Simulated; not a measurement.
## Pd(100) / 2 layers LiF / Pd(100): current against voltage

Wanted: I(V), the biased transmission and the potential profile of Pd(100) / 2 layers LiF / Pd(100).

Main program and level: unnamed code; plane-wave DFT, PBE+D3(BJ), PAW files; relaxation of a short slab with its lowest layers held; PAW set soft_1, in the first sound run; inputs show where later runs differ.

## 1. The starting structure

The cell holds 12 atoms: 8 Pd, 2 F and 2 Li. Its edges and angles: a = 2.751 Å, b = 2.751 Å, c = 34.553 Å, α = 90.0°, β = 90.0°, γ = 90.0°. It derives from LiF and Pd. Vacuum lies along c.

## 2. Relaxing the junction's middle

The distances at the junction aren't known in advance. A short slab of four layers a side finds them cheaply; its lowest layers are held. D3(BJ) dispersion is added in case the barrier binds weakly; it also acts between the metal's atoms, where it tends to overbind.

The input, input.yaml:

```yaml
crystal:
  lattice:
    - [2.7505039575, 0.0, 0.0]
    - [0.0, 2.7505039575, 0.0]
    - [0.0, 0.0, 34.5528844979]
  atoms:
    - { symbol: Pd, position: [0.5, 0.5, 0.173646863] }
    - { symbol: Pd, position: [0.0, 0.0, 0.2299344936] }
    - { symbol: Pd, position: [0.5, 0.5, 0.2862221243] }
    - { symbol: Pd, position: [0.0, 0.0, 0.3425097549] }
    - { symbol: F, position: [0.0, 0.0, 0.426439072] }
    - { symbol: Li, position: [0.5, 0.5, 0.426439072] }
    - { symbol: F, position: [0.5, 0.5, 0.4867374965] }
    - { symbol: Li, position: [0.0, 0.0, 0.4867374965] }
    - { symbol: Pd, position: [0.5, 0.5, 0.5706668136] }
    - { symbol: Pd, position: [0.0, 0.0, 0.6269544443] }
    - { symbol: Pd, position: [0.5, 0.5, 0.6832420749] }
    - { symbol: Pd, position: [0.0, 0.0, 0.7395297055] }
kpoints:
  mp_grid: { grid: [9, 9, 1] }
hamiltonian:
  xc: pbe
  dispersion: d3bj
  pseudopotentials: { kind: paw, paw: { folder: soft_1 } }
scf:
  occupations: { method: fermi_dirac, width: 0.1 }
relax:
  f_tol: 0.03
  max_steps: 80
  constraints: [{ sites: [0, 1] }]
output:
  write_potential: true
  write_density: true
  volumetric_format: npy
```

Started as:

```sh
dft run input.yaml --threads 4 --pin off --max-ram 15360MiB --backend cpu --events-out ev --progress --plain --runs-dir out
```

Numbers of over 12 decimals in the logs are rounded to 6 here.

The program printed:

```text
Warning: crystal.symmetry: narrowed to the stabiliser of the relax constraints — unitary ops 16 → 8; lowered at sites 0, 1, 10, 11 (the operations that carried what is held of a site onto what its image site leaves free; the constrained walk keeps no symmetry that its constraints do not admit)
Engine: dft, aarch64-unknown-linux-gnu
Pseudopotentials: kind: paw
Pseudopotential: Pd, paw, valence charge 18, recommended cutoff 420 eV (normal), soft_1/Pd.paw
Pseudopotential: F, paw, valence charge 7, recommended cutoff 420 eV (normal), soft_1/F.paw
Pseudopotential: Li, paw, valence charge 3, recommended cutoff 420 eV (normal), soft_1/Li.paw
Functional definition: PBE
  parameter kappa = 0.804
  parameter beta = 0.066725
  exchange = pbe_x(kappa = kappa, mu = beta*pi^2/3)
  correlation = pbe_c(beta = beta)
Crystal: 12 atoms, lattice volume = 261.402 Å³
Basis set: ecut = 420 eV, 5199 PW (Γ), exchange–correlation on 40×40×480 points (8 copies of the dense FFT grid, shifted against one another)
Bands: 99, of which v1, the nominal top of the filled ones, is band 82 counted from 1 (81 counted from 0)
Symmetry: 8 space group operations
k-points: 15 of 81
Non-local potential: Pd, projectors of the file, l = 0: 2, l = 1: 2, l = 2: 2, l = 3: 1
Non-local potential: F, projectors of the file, l = 0: 2, l = 1: 2, l = 2: 1
Non-local potential: Li, projectors of the file, l = 0: 3, l = 1: 2, l = 2: 1
PAW form: soft (Blöchl's): semilocal exchange-correlation on the pseudo side does not see the compensation charge
PAW one-centre angular grid: Pd, 590 points (default); XC on 64 Gauss nodes
PAW one-centre angular grid: F, 110 points (default); XC on 64 Gauss nodes
PAW one-centre angular grid: Li, 110 points (default); XC on 96 Gauss nodes
Initial density: superposition of atomic densities (neutral atoms: chi_scale 0, normalization atom)
Initial wavefunctions: pseudopotential atomic-orbital guess
Functional: x = pbe(κ = 0.804, μ = 0.219515), c = pbe(β = 0.066725)
SCF iter   1: F=—  HF=-57831.073359 eV  |F-HF|=—  |Δ(HF+E_count)|=         —  Δρ=1.40e-1  dr2=1.67e2  ethr=3.10e-3  ⟨swp⟩=7.1  Hψ=5960  notcnv=0  defer=11
preconditioner: auto → LDOS  [metal: Δε(μ)=0.029 eV  Ē_g=7.292 eV  σ=0.100 eV  W_gap=0.07  n_scr=70 (ndim 8)  ℏωp=22.0 eV  f_vac=0.354  D(μ)=14.07/eV (n_scr^D=126)  β→1.0]
SCF iter   2: F=—  HF=-57830.664594 eV  |F-HF|=—  |Δ(HF+E_count)|=   4.09e-1  Δρ=1.35e-1  dr2=4.66e1  ethr=3.10e-3  ⟨swp⟩=3.5  Hψ=3967  notcnv=0  defer=57
SCF iter   3: F=—  HF=-57817.900558 eV  |F-HF|=—  |Δ(HF+E_count)|=    1.28e1  Δρ=2.78e-2  dr2=2.03e0  ethr=3.10e-3  ⟨swp⟩=3.1  Hψ=3552  notcnv=0  defer=81
SCF iter   4: F=—  HF=-57817.673283 eV  |F-HF|=—  |Δ(HF+E_count)|=   2.27e-1  Δρ=8.64e-3  dr2=6.96e-1  ethr=1.24e-3  ⟨swp⟩=2.6  Hψ=2414  notcnv=0  defer=83
SCF iter   5: F=—  HF=-57817.640514 eV  |F-HF|=—  |Δ(HF+E_count)|=   3.28e-2  Δρ=5.58e-3  dr2=2.20e-1  ethr=4.25e-4  ⟨swp⟩=2.4  Hψ=2476  notcnv=0  defer=75
SCF iter   6: F=—  HF=-57817.634377 eV  |F-HF|=—  |Δ(HF+E_count)|=   6.14e-3  Δρ=2.45e-3  dr2=4.57e-2  ethr=1.34e-4  ⟨swp⟩=2.0  Hψ=1902  notcnv=0  defer=82
SCF iter   7: F=—  HF=-57817.632939 eV  |F-HF|=—  |Δ(HF+E_count)|=   1.44e-3  Δρ=9.19e-4  dr2=5.61e-3  ethr=2.78e-5  ⟨swp⟩=2.0  Hψ=1946  notcnv=0  defer=82
SCF iter   8: F=—  HF=-57817.632803 eV  |F-HF|=—  |Δ(HF+E_count)|=   1.36e-4  Δρ=2.83e-4  dr2=3.26e-4  ethr=3.42e-6  ⟨swp⟩=2.2  Hψ=2129  notcnv=0  defer=82
SCF iter   9: F=—  HF=-57817.632917 eV  |F-HF|=—  |Δ(HF+E_count)|=   1.14e-4  Δρ=9.72e-5  dr2=1.37e-4  ethr=1.99e-7  ⟨swp⟩=2.4  Hψ=2209  notcnv=0  defer=82
SCF iter  10: F=-57817.632905 eV  HF=-57817.632923 eV  |F-HF|=1.81e-5  |Δ(HF+E_count)|=   5.91e-6  Δρ=6.37e-5  dr2=2.18e-5  ethr=1.37e-8  ⟨swp⟩=11.1  Hψ=12436  notcnv=0
SCF 1 converged in 10 iterations: F = -57817.632905 eV  dr2 = 2.18e-5
  greatest PAW one-centre occupation: 1.000 electrons in one spin orbital (limit 2), on the Li atom at site 7 (counted from 0), in its partial waves of l = 0
relax step   1: F+E_penalty+E_count = -57817.63290501 eV  Δ(F+E_penalty+E_count) = +0.000e0 eV  max|allowed force component| = 1.642e-1 eV/Å  Δτ_max = 0.0000 Å  (10 SCF iters, dr2 threshold 2.25e-5 eV, accepted)
Initial density: handed on by an earlier stage of this run
Initial wavefunctions: those handed on with the density
SCF iter   1: F=—  HF=-57817.842083 eV  |F-HF|=—  |Δ(HF+E_count)|=         —  Δρ=1.77e-2  dr2=7.40e0  ethr=3.10e-3  ⟨swp⟩=5.1  Hψ=4167  notcnv=0  defer=52
preconditioner: auto → LDOS  [metal: Δε(μ)=0.007 eV  Ē_g=8.780 eV  σ=0.100 eV  W_gap=0.02  n_scr=70 (ndim 8)  ℏωp=22.5 eV  f_vac=0.358  D(μ)=16.48/eV (n_scr^D=188)  β→1.0]
SCF iter   2: F=—  HF=-57817.774176 eV  |F-HF|=—  |Δ(HF+E_count)|=   6.79e-2  Δρ=9.88e-3  dr2=7.49e-1  ethr=3.10e-3  ⟨swp⟩=2.1  Hψ=2372  notcnv=0  defer=76
SCF iter   3: F=—  HF=-57817.689894 eV  |F-HF|=—  |Δ(HF+E_count)|=   8.43e-2  Δρ=5.77e-3  dr2=1.17e-1  ethr=4.57e-4  ⟨swp⟩=2.4  Hψ=2508  notcnv=0  defer=76
SCF iter   4: F=—  HF=-57817.663246 eV  |F-HF|=—  |Δ(HF+E_count)|=   2.66e-2  Δρ=9.03e-4  dr2=3.60e-3  ethr=7.15e-5  ⟨swp⟩=2.2  Hψ=2513  notcnv=0  defer=81
SCF iter   5: F=—  HF=-57817.662579 eV  |F-HF|=—  |Δ(HF+E_count)|=   6.67e-4  Δρ=4.35e-4  dr2=1.51e-3  ethr=2.19e-6  ⟨swp⟩=2.2  Hψ=2126  notcnv=0  defer=81
SCF iter   6: F=—  HF=-57817.662533 eV  |F-HF|=—  |Δ(HF+E_count)|=   4.66e-5  Δρ=2.98e-4  dr2=5.78e-4  ethr=9.19e-7  ⟨swp⟩=1.0  Hψ=1403  notcnv=0  defer=81
SCF iter   7: F=—  HF=-57817.662521 eV  |F-HF|=—  |Δ(HF+E_count)|=   1.18e-5  Δρ=1.51e-4  dr2=1.42e-4  ethr=3.52e-7  ⟨swp⟩=1.0  Hψ=1403  notcnv=0  defer=81
SCF iter   8: F=—  HF=-57817.662516 eV  |F-HF|=—  |Δ(HF+E_count)|=   5.40e-6  Δρ=5.17e-5  dr2=1.80e-5  ethr=8.64e-8  ⟨swp⟩=1.5  Hψ=1527  notcnv=0  defer=81
SCF iter   9: F=—  HF=-57817.662516 eV  |F-HF|=—  |Δ(HF+E_count)|=   3.01e-7  Δρ=1.52e-5  dr2=3.08e-6  ethr=1.10e-8  ⟨swp⟩=2.0  Hψ=1759  notcnv=0  defer=81
SCF iter  10: F=-57817.662516 eV  HF=-57817.662516 eV  |F-HF|=4.24e-7  |Δ(HF+E_count)|=   1.17e-7  Δρ=1.10e-5  dr2=5.41e-7  ethr=1.03e-9  ⟨swp⟩=10.9  Hψ=11313  notcnv=0
SCF 2 converged in 10 iterations: F = -57817.662516 eV  dr2 = 5.41e-7
  greatest PAW one-centre occupation: 1.000 electrons in one spin orbital (limit 2), on the Li atom at site 5 (counted from 0), in its partial waves of l = 0
relax step   2: F+E_penalty+E_count = -57817.66251552 eV  Δ(F+E_penalty+E_count) = -2.961e-2 eV  max|allowed force component| = 6.441e-2 eV/Å  Δτ_max = 0.1936 Å  (10 SCF iters, dr2 threshold 1.68e-6 eV, accepted)
[...]
SCF iter   4: F=—  HF=-57817.681053 eV  |F-HF|=—  |Δ(HF+E_count)|=   5.08e-2  Δρ=7.77e-4  dr2=9.08e-3  ethr=1.72e-4  ⟨swp⟩=2.0  Hψ=2436  notcnv=0  defer=76
SCF iter   5: F=—  HF=-57817.680229 eV  |F-HF|=—  |Δ(HF+E_count)|=   8.23e-4  Δρ=4.32e-4  dr2=1.85e-3  ethr=5.54e-6  ⟨swp⟩=2.4  Hψ=2229  notcnv=0  defer=76
SCF iter   6: F=—  HF=-57817.680184 eV  |F-HF|=—  |Δ(HF+E_count)|=   4.52e-5  Δρ=2.71e-4  dr2=5.50e-4  ethr=1.13e-6  ⟨swp⟩=1.2  Hψ=1532  notcnv=0  defer=76
SCF iter   7: F=—  HF=-57817.680181 eV  |F-HF|=—  |Δ(HF+E_count)|=   2.79e-6  Δρ=1.44e-4  dr2=1.35e-4  ethr=3.35e-7  ⟨swp⟩=1.3  Hψ=1453  notcnv=0  defer=76
SCF iter   8: F=—  HF=-57817.680183 eV  |F-HF|=—  |Δ(HF+E_count)|=   1.96e-6  Δρ=5.23e-5  dr2=1.57e-5  ethr=8.22e-8  ⟨swp⟩=1.5  Hψ=1582  notcnv=0  defer=76
SCF iter   9: F=—  HF=-57817.679965 eV  |F-HF|=—  |Δ(HF+E_count)|=   2.18e-4  Δρ=1.39e-5  dr2=3.38e-6  ethr=9.59e-9  ⟨swp⟩=2.1  Hψ=2222  notcnv=0  defer=75
SCF iter  10: F=—  HF=-57817.679965 eV  |F-HF|=—  |Δ(HF+E_count)|=   7.66e-8  Δρ=9.41e-6  dr2=5.44e-7  ethr=2.06e-9  ⟨swp⟩=2.0  Hψ=1755  notcnv=0  defer=75
SCF iter  11: F=—  HF=-57817.679965 eV  |F-HF|=—  |Δ(HF+E_count)|=   1.13e-7  Δρ=3.65e-6  dr2=1.02e-7  ethr=6.10e-11  ⟨swp⟩=10.2  Hψ=10473  notcnv=0
SCF iter  12: F=-57817.679965 eV  HF=-57817.679965 eV  |F-HF|=1.92e-8  |Δ(HF+E_count)|=   1.68e-8  Δρ=1.73e-6  dr2=2.85e-8  ethr=6.10e-11  ⟨swp⟩=9.1  Hψ=9309  notcnv=0
SCF 3 converged in 12 iterations: F = -57817.679965 eV  dr2 = 2.85e-8
relax step   3: F+E_penalty+E_count = -57817.67996506 eV  Δ(F+E_penalty+E_count) = -1.745e-2 eV  max|allowed force component| = 1.055e-1 eV/Å  Δτ_max = 0.1950 Å  (12 SCF iters, accepted)
[...]
relax step   4: F+E_penalty+E_count = -57817.69197243 eV  Δ(F+E_penalty+E_count) = -1.201e-2 eV  max|allowed force component| = 5.527e-2 eV/Å  Δτ_max = 0.1951 Å  (10 SCF iters, dr2 threshold 1.71e-6 eV, accepted)
iter 1 solved again at ethr=2.28e-4 eV; its pass at ethr=3.10e-3 eV (dr2=3.74e-1 eV) is discarded
SCF iter   1: F=—  HF=-57817.723935 eV  |F-HF|=—  |Δ(HF+E_count)|=         —  Δρ=6.80e-3  dr2=3.69e-1  ethr=2.28e-4  ⟨swp⟩=1.2  Hψ=4939  notcnv=0  defer=77
preconditioner: auto → LDOS  [metal: Δε(μ)=0.006 eV  Ē_g=8.860 eV  σ=0.100 eV  W_gap=0.02  n_scr=70 (ndim 8)  ℏωp=22.5 eV  f_vac=0.366  D(μ)=16.77/eV (n_scr^D=188)  β→1.0]
SCF iter   2: F=—  HF=-57817.714835 eV  |F-HF|=—  |Δ(HF+E_count)|=   9.10e-3  Δρ=4.24e-3  dr2=1.42e-1  ethr=2.25e-4  ⟨swp⟩=2.2  Hψ=2290  notcnv=0  defer=77
SCF iter   3: F=—  HF=-57817.694836 eV  |F-HF|=—  |Δ(HF+E_count)|=   2.00e-2  Δρ=1.56e-3  dr2=7.66e-3  ethr=8.64e-5  ⟨swp⟩=2.0  Hψ=2443  notcnv=0  defer=77
SCF iter   4: F=—  HF=-57817.693235 eV  |F-HF|=—  |Δ(HF+E_count)|=   1.60e-3  Δρ=2.81e-4  dr2=8.76e-4  ethr=4.67e-6  ⟨swp⟩=2.9  Hψ=2550  notcnv=0  defer=77
SCF iter   5: F=—  HF=-57817.693171 eV  |F-HF|=—  |Δ(HF+E_count)|=   6.41e-5  Δρ=1.31e-4  dr2=2.66e-4  ethr=5.34e-7  ⟨swp⟩=2.0  Hψ=1991  notcnv=0  defer=77
SCF iter   6: F=—  HF=-57817.693161 eV  |F-HF|=—  |Δ(HF+E_count)|=   9.15e-6  Δρ=1.02e-4  dr2=7.58e-5  ethr=1.62e-7  ⟨swp⟩=1.1  Hψ=1403  notcnv=0  defer=77
SCF iter   7: F=—  HF=-57817.693032 eV  |F-HF|=—  |Δ(HF+E_count)|=   1.30e-4  Δρ=5.56e-5  dr2=1.94e-5  ethr=4.62e-8  ⟨swp⟩=2.0  Hψ=1880  notcnv=0  defer=82
SCF iter   8: F=—  HF=-57817.693031 eV  |F-HF|=—  |Δ(HF+E_count)|=   1.62e-7  Δρ=1.77e-5  dr2=1.78e-6  ethr=1.18e-8  ⟨swp⟩=1.2  Hψ=1455  notcnv=0  defer=82
SCF iter   9: F=—  HF=-57817.693032 eV  |F-HF|=—  |Δ(HF+E_count)|=   2.44e-7  Δρ=4.78e-6  dr2=1.49e-7  ethr=1.09e-9  ⟨swp⟩=2.1  Hψ=1918  notcnv=0  defer=82
SCF iter  10: F=-57817.693032 eV  HF=-57817.693032 eV  |F-HF|=1.10e-8  |Δ(HF+E_count)|=   8.08e-8  Δρ=2.33e-6  dr2=2.96e-8  ethr=6.10e-11  ⟨swp⟩=9.9  Hψ=10005  notcnv=0
SCF 5 converged in 10 iterations: F = -57817.693032 eV  dr2 = 2.96e-8
relax step   5: F+E_penalty+E_count = -57817.69303165 eV  Δ(F+E_penalty+E_count) = -1.059e-3 eV  max|allowed force component| = 2.560e-2 eV/Å  Δτ_max = 0.0678 Å  (10 SCF iters, accepted)
NSCF: frozen V_eff on 15 k-points
the band table was solved once a step of the walk had ended and its energy, with any forces and stress, was formed, with the checks that follow a solve (7746 applications of the Hamiltonian). They found nothing against the state; the energy, forces and stress were not computed again (output.eigenvalues in the input reference)
WARN: The output density's exchange-correlation potential varies sharply where the density is thin. Do not read a vacuum level from v_tot or v_xc, or from such a field of the output density. On a cell that repeats whose density bears no net charge and no dipole along the vacuum's axis use v_es (v_loc + v_h of the components); under efield.dipole_correction with no amplitude use v_es + v_field, which holds any externa [...]
SCF converged after 10 iterations
Free energy (F): -57817.693032 eV
Harris-Foulkes:  -57817.693032 eV  (|F-HF|=1.10e-8)
Internal energy: -57817.168174 eV  (E = F + TS)
E sigma→0 (E₀):  -57817.430603 eV
Entropy (-TS):   -0.524858 eV (-43.738 meV/atom)
Fermi energy:    7.334301 eV
--- Per-component energies (eV) ---
  E_band       = -3040.830077
  E_kinetic    = 4021.648730
  E_local      = -254286.637431  (includes V_loc(G=0)·N_el)
  E_nonlocal   = 3104.207170
  E_hartree    = 124669.413345
  E_xc         = -1278.621916
  E_vxc        = -1619.728101  (∫ρ·V_xc dr)
  E_paw        = -30948.273169  (= ΣΔE_a)
  E_vpaw       = -3599.150508  (= ΣTr[D̂ρ^β])
  E_aug_tail   = 0.003897  (compensation charges beyond the density's cutoff)
  E_ewald      = 96906.043961
  E_disp       = -4.952760  (pairwise vdW)
  E_smearing   = -0.524858  (= −TS)
  E_closure    = 0.000000  (closes the sum)
  Σ components = -57817.693032   (vs F -57817.693032, Δ=0.00e0)
--- Forces (eV/Å), atoms counted from 1 ---
  atom   1  Pd    -0.00000000     0.00000000    -0.00618817
  atom   2  Pd    -0.00000000     0.00000000    -0.00192002
  atom   3  Pd     0.00000000     0.00000000     0.00092953
  atom   4  Pd     0.00000000     0.00000000     0.00940814
  atom   5  F      0.00000000    -0.00000000     0.01679528
  atom   6  Li     0.00000000     0.00000000     0.02085664
  atom   7  F     -0.00000000     0.00000000    -0.02325757
  atom   8  Li    -0.00000000     0.00000000    -0.02560260
  atom   9  Pd     0.00000000    -0.00000000     0.00186429
  atom  10  Pd     0.00000000    -0.00000000     0.00318085
  atom  11  Pd     0.00000000    -0.00000000     0.00203000
  atom  12  Pd     0.00000000    -0.00000000     0.00192675
  max |Σ_I F_I| component: 2.31e-5 eV/Å
--- Band table (eV; the first three rows and the last of 15) ---
  k-point 0: bands = [... 78 lower, 6.7374, 6.7374, 7.1560, 7.1565, 7.3181, 7.3183, 7.4257, 7.4257, ... 13 higher]
  k-point 1: bands = [... 78 lower, 6.9457, 6.9463, 6.9708, 6.9713, 7.2177, 7.2181, 7.3237, 7.3900, ... 13 higher]
  k-point 2: bands = [... 78 lower, 6.6884, 6.6889, 6.8178, 6.8185, 7.2616, 7.2626, 7.4104, 7.4110, ... 13 higher]
  k-point 14: bands = [... 78 lower, 7.7278, 7.7286, 7.8049, 7.8050, 10.9939, 10.9960, 12.2167, 12.2211, ... 13 higher]
--- Relaxed structure (5 steps of the walk, 5 accepted, 0 SCFs on fresh bases) ---
  F+E_penalty+E_count = -57817.69303165 eV   max|allowed force component| = 2.560e-2 eV/Å
  atoms:
    - { symbol: Pd, position: [0.5, 0.5, 0.173647] }
    - { symbol: Pd, position: [0.0, 0.0, 0.229934] }
    - { symbol: Pd, position: [0.5, 0.5, 0.286237] }
    - { symbol: Pd, position: [3.9631478519971804e-19, 0.0, 0.342672] }
    - { symbol: F, position: [-1.946257058112733e-17, 0, 0.418465] }
    - { symbol: Li, position: [0.5, 0.5, 0.417654] }
    - { symbol: F, position: [0.5, 0.5, 0.477742] }
    - { symbol: Li, position: [-2.0259889683083186e-17, 0.0, 0.478437] }
    - { symbol: Pd, position: [0.5, 0.5, 0.553092] }
    - { symbol: Pd, position: [-4.24963277468081e-17, 0.0, 0.609543] }
    - { symbol: Pd, position: [0.5, 0.5, 0.665865] }
    - { symbol: Pd, position: [-4.235490037159478e-17, 0.0, 0.722176] }
```

The job ended after 66 s (4 threads of Arm Neoverse V1, shared host; peak memory 0.96 GiB).

Step by step:

| step | energy less that of the first step (eV) | largest force component (eV/Å) |
| --- | --- | --- |
| 1 | 0.0000 | 0.1642 |
| 2 | -0.0296 | 0.0644 |
| 3 | -0.0471 | 0.1055 |
| 4 | -0.0591 | 0.0553 |
| 5 | -0.0601 | 0.0256 |

The atoms that moved most (Å):

| atom | dx | dy | dz | length |
| --- | --- | --- | --- | --- |
| Pd9 | 0.000 | 0.000 | -0.607 | 0.607 |
| Pd10 | 0.000 | 0.000 | -0.602 | 0.602 |
| Pd11 | 0.000 | 0.000 | -0.600 | 0.600 |
| Pd12 | 0.000 | 0.000 | -0.600 | 0.600 |
| F7 | 0.000 | 0.000 | -0.311 | 0.311 |
| Li6 | 0.000 | 0.000 | -0.304 | 0.304 |
| Li8 | 0.000 | 0.000 | -0.287 | 0.287 |
| F5 | 0.000 | 0.000 | -0.276 | 0.276 |

This step gave:

| Item | Value |
| --- | --- |
| free energy | -57817.6930 eV |
| energy at zero smearing | -57817.4306 eV |
| Fermi energy | 7.334 eV |

The largest force component on a free atom ends at 0.026 eV/Å, under the tolerance of 0.03, after 5 steps.

(Continued in part 2 of 2.)

[Logs are printed without paths, hosts, clocks, repeated set-up lines and the standing remarks that a program may print on its own settings, such as how far it seeks lower states.]

[Hosts, paths, dates, database ids (printed as entryN), source tags and the programs' standing remarks are cut or masked in the printed files.]
